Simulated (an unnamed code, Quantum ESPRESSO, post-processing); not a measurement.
# Au(111), 4 layers, one monolayer of Cl on fcc sites: capacitance across a vacuum gap, part 4 of 6

Aim: potential against charge for Au(111), 4 layers, one monolayer of Cl on fcc sites facing a metal electrode, and the capacitance that follows.

Quantum ESPRESSO 7.5; plane-wave DFT, PBE, GBRV ultrasoft pseudopotentials; geometry by the unnamed code with PAW datasets.

So far. Step 5 (Ground state): The electrode's potential over the Fermi level goes from 5.215 to 6.715 eV, the far face's from 5.239 to 5.240 eV. Step 6 (SCF with pw.x: charge 0.0108 e): The electrode's potential over the Fermi level goes from 6.715 to 8.219 eV, the far face's from 5.240 to 5.246 eV.

## 7. Ground state: charge 0.0216 e

The input, q4.in:

```
&control
  prefix = 'q4'
  outdir = './out'
  pseudo_dir = './pseudo'
  calculation = 'scf'
  tprnfor = .true.
/
&system
  ibrav = 0
  nat = 5
  ntyp = 2
  ecutwfc = 40
  ecutrho = 200
  occupations = 'smearing'
  smearing = 'mv'
  degauss = 0.02
  assume_isolated = 'esm'
  esm_bc = 'bc3'
  tot_charge = 0.0216
/
&electrons
  conv_thr = 1e-08
  mixing_beta = 0.4
  electron_maxstep = 120
  mixing_mode = 'local-TF'
  startingpot = 'file'
/
ATOMIC_SPECIES
  Au  196.9666  au_pbe_v1.uspp.F.UPF
  Cl  35.4500  cl_pbe_v1.4.uspp.F.UPF
CELL_PARAMETERS angstrom
  2.88499566719813 0.00000000000000 0.00000000000000
  1.44249783359907 2.49847953760162 0.00000000000000
  0.00000000000000 0.00000000000000 25.06676729490000
ATOMIC_POSITIONS crystal
  Au  -0.000000000000 -0.000000000000 -0.149075787076
  Au  0.333333333333 0.333333333333 -0.055103194976
  Au  0.666666666667 0.666666666667 0.042691301239
  Au  -0.000000000000 -0.000000000000 0.140000573519
  Cl  0.333333333333 0.333333333333 0.240830737882
K_POINTS automatic
  12 12 1 0 0 0
```

Command:

```
$ cp -r out/q3.save out/q4.save
$ OMP_NUM_THREADS=1 mpirun -n 4 pw.x -nk 4 -in q4.in > q4.out
```

The program printed:

```text
[banner, memory and clock lines left out]
Program PWSCF v.7.5 starts
[...]
Message from routine setup:
[...]
number of electrons       =        50.98
     number of Kohn-Sham states=           31
     kinetic-energy cutoff     =      40.0000  Ry
     charge density cutoff     =     200.0000  Ry
[...]
number of k points=    19  Marzari-Vanderbilt smearing, width (Ry)=  0.0200
[...]
Dense  grid:    58353 G-vectors     FFT dimensions: (  25,  25, 216)
[...]
The initial density is read from file :
[...]
negative rho (up, down):  1.569E-02 0.000E+00
     Starting wfcs are   40 randomized atomic wfcs
[...]
negative rho (up, down):  1.488E-02 0.000E+00
[...]
estimated scf accuracy    <       1.66416049 Ry
[...]
negative rho (up, down):  1.534E-02 0.000E+00
[...]
estimated scf accuracy    <       0.26126433 Ry
[...]
negative rho (up, down):  1.628E-02 0.000E+00
[...]
estimated scf accuracy    <       0.00977246 Ry
[...]
negative rho (up, down):  1.637E-02 0.000E+00
[...]
estimated scf accuracy    <       0.01188856 Ry
[...]
negative rho (up, down):  1.546E-02 0.000E+00
[...]
estimated scf accuracy    <       0.00116250 Ry
[...]
negative rho (up, down):  1.556E-02 0.000E+00
[...]
estimated scf accuracy    <       0.00488801 Ry
[...]
negative rho (up, down):  1.548E-02 0.000E+00
[...]
estimated scf accuracy    <       0.00037824 Ry
[...]
negative rho (up, down):  1.546E-02 0.000E+00
[...]
estimated scf accuracy    <       0.00085400 Ry
[...]
negative rho (up, down):  1.546E-02 0.000E+00
[...]
estimated scf accuracy    <       0.00044077 Ry
[...]
negative rho (up, down):  1.558E-02 0.000E+00
[...]
estimated scf accuracy    <       0.00045457 Ry
[...]
negative rho (up, down):  1.573E-02 0.000E+00
[...]
estimated scf accuracy    <       0.00099147 Ry
[...]
negative rho (up, down):  1.573E-02 0.000E+00
[...]
estimated scf accuracy    <       0.00009438 Ry
[...]
negative rho (up, down):  1.571E-02 0.000E+00
[...]
estimated scf accuracy    <       0.00016175 Ry
[...]
negative rho (up, down):  1.569E-02 0.000E+00
[...]
estimated scf accuracy    <       0.00004007 Ry
[...]
negative rho (up, down):  1.567E-02 0.000E+00
[...]
estimated scf accuracy    <       0.00004383 Ry
[...]
negative rho (up, down):  1.565E-02 0.000E+00
[...]
estimated scf accuracy    <       0.00000456 Ry
[...]
negative rho (up, down):  1.565E-02 0.000E+00
[...]
estimated scf accuracy    <       0.00000564 Ry
[...]
negative rho (up, down):  1.565E-02 0.000E+00
[...]
estimated scf accuracy    <       0.00000604 Ry
[...]
negative rho (up, down):  1.567E-02 0.000E+00
[...]
estimated scf accuracy    <       0.00000587 Ry
[...]
negative rho (up, down):  1.567E-02 0.000E+00
[...]
estimated scf accuracy    <       0.00000539 Ry
[...]
negative rho (up, down):  1.568E-02 0.000E+00
[...]
estimated scf accuracy    <       0.00000544 Ry
[...]
negative rho (up, down):  1.567E-02 0.000E+00
[...]
estimated scf accuracy    <       0.00000633 Ry
[...]
negative rho (up, down):  1.568E-02 0.000E+00
[...]
estimated scf accuracy    <       0.00000557 Ry
[...]
negative rho (up, down):  1.566E-02 0.000E+00
[...]
estimated scf accuracy    <       0.00000875 Ry
[...]
negative rho (up, down):  1.567E-02 0.000E+00
[...]
estimated scf accuracy    <       0.00000394 Ry
[...]
negative rho (up, down):  1.566E-02 0.000E+00
[...]
estimated scf accuracy    <       0.00000093 Ry
[...]
negative rho (up, down):  1.566E-02 0.000E+00
[...]
estimated scf accuracy    <       0.00000380 Ry
[...]
negative rho (up, down):  1.568E-02 0.000E+00
[...]
estimated scf accuracy    <       0.00000352 Ry
[...]
negative rho (up, down):  1.565E-02 0.000E+00
[...]
estimated scf accuracy    <       0.00000537 Ry
[...]
negative rho (up, down):  1.565E-02 0.000E+00
[...]
estimated scf accuracy    <       0.00000266 Ry
[...]
negative rho (up, down):  1.567E-02 0.000E+00
[...]
estimated scf accuracy    <       0.00000162 Ry
[...]
negative rho (up, down):  1.570E-02 0.000E+00
[...]
estimated scf accuracy    <       0.00000066 Ry
[...]
negative rho (up, down):  1.569E-02 0.000E+00
[...]
estimated scf accuracy    <       0.00000026 Ry
[...]
negative rho (up, down):  1.569E-02 0.000E+00
[...]
estimated scf accuracy    <       0.00000008 Ry
[...]
negative rho (up, down):  1.569E-02 0.000E+00
[...]
estimated scf accuracy    <       0.00000002 Ry
[...]
negative rho (up, down):  1.570E-02 0.000E+00
[...]
estimated scf accuracy    <       0.00000002 Ry
[...]
negative rho (up, down):  1.571E-02 0.000E+00
[...]
the Fermi energy is    -9.7273 ev
!    total energy              =    -493.15471248 Ry
     estimated scf accuracy    <          4.9E-09 Ry
     smearing contrib. (-TS)   =       0.00012703 Ry
     internal energy E=F+TS    =    -493.15483951 Ry
[...]
one-electron contribution =  -47495.03481066 Ry
     hartree contribution      =   23762.01707276 Ry
     xc contribution           =    -258.29130570 Ry
     ewald contribution        =   23498.15420408 Ry
     convergence has been achieved in  37 iterations
     negative rho (up, down):  1.571E-02 0.000E+00
[...]
Total force =     0.029378     Total SCF correction =     0.000333
[...]
```

Numbers from this step:

```
Fermi energy                                                   : -9.727 eV
vacuum line at the lower end of the cell, over the Fermi level : 5.243 eV
slope of the potential above                                   : 0.5399 eV/Å
vacuum line at the upper end of the cell, over the Fermi level : 9.726 eV
```

The electrode's potential over the Fermi level goes from 8.219 to 9.726 eV, the far face's from 5.246 to 5.243 eV.

## 8. Ground state: charge 0.0432 e

q5.in is the input of step 7 with these lines changed:

```diff
@@ -1,3 +1,3 @@
 &control
-  prefix = 'q4'
+  prefix = 'q5'
   outdir = './out'
@@ -18,3 +18,3 @@
   esm_bc = 'bc3'
-  tot_charge = 0.0216
+  tot_charge = 0.0432
 /
```

Command:

```
$ cp -r out/q4.save out/q5.save
$ OMP_NUM_THREADS=1 mpirun -n 4 pw.x -nk 4 -in q5.in > q5.out
```

The program printed:

```text
[banner, memory and clock lines left out]
Program PWSCF v.7.5 starts
[...]
Message from routine setup:
[...]
number of electrons       =        50.96
     number of Kohn-Sham states=           31
     kinetic-energy cutoff     =      40.0000  Ry
     charge density cutoff     =     200.0000  Ry
[...]
number of k points=    19  Marzari-Vanderbilt smearing, width (Ry)=  0.0200
[...]
Dense  grid:    58353 G-vectors     FFT dimensions: (  25,  25, 216)
[...]
The initial density is read from file :
[...]
negative rho (up, down):  1.570E-02 0.000E+00
     Starting wfcs are   40 randomized atomic wfcs
[...]
negative rho (up, down):  1.448E-02 0.000E+00
[...]
estimated scf accuracy    <       6.42285549 Ry
[...]
negative rho (up, down):  1.563E-02 0.000E+00
[...]
estimated scf accuracy    <       1.14832061 Ry
[...]
negative rho (up, down):  1.695E-02 0.000E+00
[...]
estimated scf accuracy    <       0.04767960 Ry
[...]
negative rho (up, down):  1.759E-02 0.000E+00
[...]
estimated scf accuracy    <       0.03584172 Ry
[...]
negative rho (up, down):  1.532E-02 0.000E+00
[...]
estimated scf accuracy    <       0.00335523 Ry
[...]
negative rho (up, down):  1.530E-02 0.000E+00
[...]
estimated scf accuracy    <       0.04584492 Ry
[...]
negative rho (up, down):  1.483E-02 0.000E+00
[...]
estimated scf accuracy    <       0.01076550 Ry
[...]
negative rho (up, down):  1.496E-02 0.000E+00
[...]
estimated scf accuracy    <       0.00041599 Ry
[...]
negative rho (up, down):  1.501E-02 0.000E+00
[...]
estimated scf accuracy    <       0.00083702 Ry
[...]
negative rho (up, down):  1.569E-02 0.000E+00
[...]
estimated scf accuracy    <       0.00094459 Ry
[...]
negative rho (up, down):  1.587E-02 0.000E+00
[...]
estimated scf accuracy    <       0.00049601 Ry
[...]
negative rho (up, down):  1.576E-02 0.000E+00
[...]
estimated scf accuracy    <       0.00051736 Ry
[...]
negative rho (up, down):  1.571E-02 0.000E+00
[...]
estimated scf accuracy    <       0.00019190 Ry
[...]
negative rho (up, down):  1.575E-02 0.000E+00
[...]
estimated scf accuracy    <       0.00004932 Ry
[...]
negative rho (up, down):  1.569E-02 0.000E+00
[...]
estimated scf accuracy    <       0.00003011 Ry
[...]
negative rho (up, down):  1.568E-02 0.000E+00
[...]
estimated scf accuracy    <       0.00001599 Ry
[...]
negative rho (up, down):  1.568E-02 0.000E+00
[...]
estimated scf accuracy    <       0.00001503 Ry
[...]
negative rho (up, down):  1.570E-02 0.000E+00
[...]
estimated scf accuracy    <       0.00000521 Ry
[...]
negative rho (up, down):  1.570E-02 0.000E+00
[...]
estimated scf accuracy    <       0.00001081 Ry
[...]
negative rho (up, down):  1.573E-02 0.000E+00
[...]
estimated scf accuracy    <       0.00000562 Ry
[...]
negative rho (up, down):  1.571E-02 0.000E+00
[...]
estimated scf accuracy    <       0.00000020 Ry
[...]
negative rho (up, down):  1.571E-02 0.000E+00
[...]
estimated scf accuracy    <       0.00000023 Ry
[...]
negative rho (up, down):  1.571E-02 0.000E+00
[...]
estimated scf accuracy    <       0.00000015 Ry
[...]
negative rho (up, down):  1.571E-02 0.000E+00
[...]
estimated scf accuracy    <       0.00000008 Ry
[...]
negative rho (up, down):  1.571E-02 0.000E+00
[...]
estimated scf accuracy    <       0.00000074 Ry
[...]
negative rho (up, down):  1.571E-02 0.000E+00
[...]
estimated scf accuracy    <       0.00000019 Ry
[...]
negative rho (up, down):  1.571E-02 0.000E+00
[...]
estimated scf accuracy    <       0.00000017 Ry
[...]
negative rho (up, down):  1.571E-02 0.000E+00
[...]
estimated scf accuracy    <       0.00000025 Ry
[...]
negative rho (up, down):  1.572E-02 0.000E+00
[...]
estimated scf accuracy    <       0.00000016 Ry
[...]
negative rho (up, down):  1.572E-02 0.000E+00
[...]
estimated scf accuracy    <       0.00000003 Ry
[...]
negative rho (up, down):  1.572E-02 0.000E+00
[...]
estimated scf accuracy    <       0.00000003 Ry
[...]
negative rho (up, down):  1.572E-02 0.000E+00
[...]
estimated scf accuracy    <       0.00000003 Ry
[...]
negative rho (up, down):  1.572E-02 0.000E+00
[...]
estimated scf accuracy    <       0.00000003 Ry
[...]
negative rho (up, down):  1.572E-02 0.000E+00
[...]
estimated scf accuracy    <       0.00000005 Ry
[...]
negative rho (up, down):  1.572E-02 0.000E+00
[...]
estimated scf accuracy    <       0.00000007 Ry
[...]
negative rho (up, down):  1.573E-02 0.000E+00
[...]
estimated scf accuracy    <       0.00000005 Ry
[...]
negative rho (up, down):  1.573E-02 0.000E+00
[...]
the Fermi energy is   -12.7569 ev
!    total energy              =    -493.13686757 Ry
     estimated scf accuracy    <          4.4E-09 Ry
     smearing contrib. (-TS)   =       0.00006508 Ry
     internal energy E=F+TS    =    -493.13693265 Ry
[...]
one-electron contribution =  -47483.70426292 Ry
     hartree contribution      =   23750.68832309 Ry
     xc contribution           =    -258.27519690 Ry
     ewald contribution        =   23498.15420408 Ry
     convergence has been achieved in  37 iterations
     negative rho (up, down):  1.573E-02 0.000E+00
[...]
Total force =     0.029368     Total SCF correction =     0.000466
[...]
```

Numbers from this step:

| Item | Value |
| --- | --- |
| Fermi energy | -12.76 eV |
| vacuum line at the lower end of the cell, over the Fermi level | 5.245 eV |
| slope of the potential above | 1.080 eV/Å |
| vacuum line at the upper end of the cell, over the Fermi level | 12.75 eV |

The electrode's potential over the Fermi level goes from 9.726 to 12.754 eV, the far face's from 5.243 to 5.245 eV.

Gauss's law asks for a slope of 180.95 q/A = 1.084 eV/Å in the gap; the run gives 1.080.

Each curve counts from the Fermi level of its own run.

The potential energy (potential at -0.0216 e) oscillates, so the rows of the table below give means over windows of 2.5 Å about each position, cut where the curve ends. Its maxima inside the range that stand out by 2 % of the span (Å: eV): -3.7: -1.89, -2.5: 0.421, -1.4: -2.19, -0.1: 0.969, 1.0: -2.11, 2.3: 1.13, 3.5: -1.89, 4.9: 3.26, 7.8: 6.11. Its minima: -4.2: -2.56, -3.2: -2.70, -1.9: -3.02, -0.9: -2.96, 0.7: -2.86, 1.5: -2.90, 3.1: -2.58, 4.0: -2.67, 6.0: -18.6.

The runs together. The potential energy by z; means over each step:

```csv
z (Å),potential at -0.0216 e (eV),potential at -0.0108 e (eV),potential at 0 e (eV),potential at 0.0108 e (eV),potential at 0.0216 e (eV),potential at 0.0432 e (eV)
-11.28,5.24,5.24,5.24,5.25,5.24,5.25
-8.78,5.24,5.24,5.24,5.25,5.24,5.24
-6.28,4.97,4.97,4.97,4.98,4.98,4.98
-3.78,-1.11,-1.11,-1.11,-1.10,-1.11,-1.10
-1.28,-1.62,-1.63,-1.63,-1.62,-1.62,-1.62
1.22,-1.48,-1.48,-1.48,-1.48,-1.48,-1.48
3.72,-0.917,-0.913,-0.908,-0.899,-0.895,-0.887
6.22,-3.88,-3.84,-3.81,-3.78,-3.74,-3.68
8.72,5.72,6.19,6.66,7.13,7.61,8.58
11.22,4.45,5.58,6.71,7.86,9.00,11.3
```

## 9. Potential against charge, and the capacitance

Numbers from this step:

```
mean capacitance (straight-line fit) : 1.595 μF/cm²
effective gap ε₀/C                   : 5.552 Å
```

Table of electrode's potential less the Fermi level by charge of the slab:

```csv
charge of the slab (1e13 e/cm²),electrode's potential less the Fermi level (eV)
-3.00,3.72
-1.50,5.22
0.00,6.71
1.50,8.22
3.00,9.73
5.99,12.8
```

Table of differential capacitance by charge of the slab:

```csv
charge of the slab (1e13 e/cm²),differential capacitance (μF/cm²)
-2.25,1.61
-0.75,1.60
0.75,1.60
2.25,1.59
4.49,1.59
```

(Part 4 of 6 ends here.)

[Logs are printed without paths, hosts, clocks, repeated set-up lines and the standing remarks that a program may print on its own settings, such as how far it seeks lower states.]

[Hosts, paths, dates, database ids (printed as entryN), source tags and the programs' standing remarks are cut or masked in the printed files.]

[Maps of the electrostatic potential energy from the unnamed code leave out the sawtooth potential of an applied field or a dipole correction, so their vacuum need not be flat; planar profiles and work functions include it.]
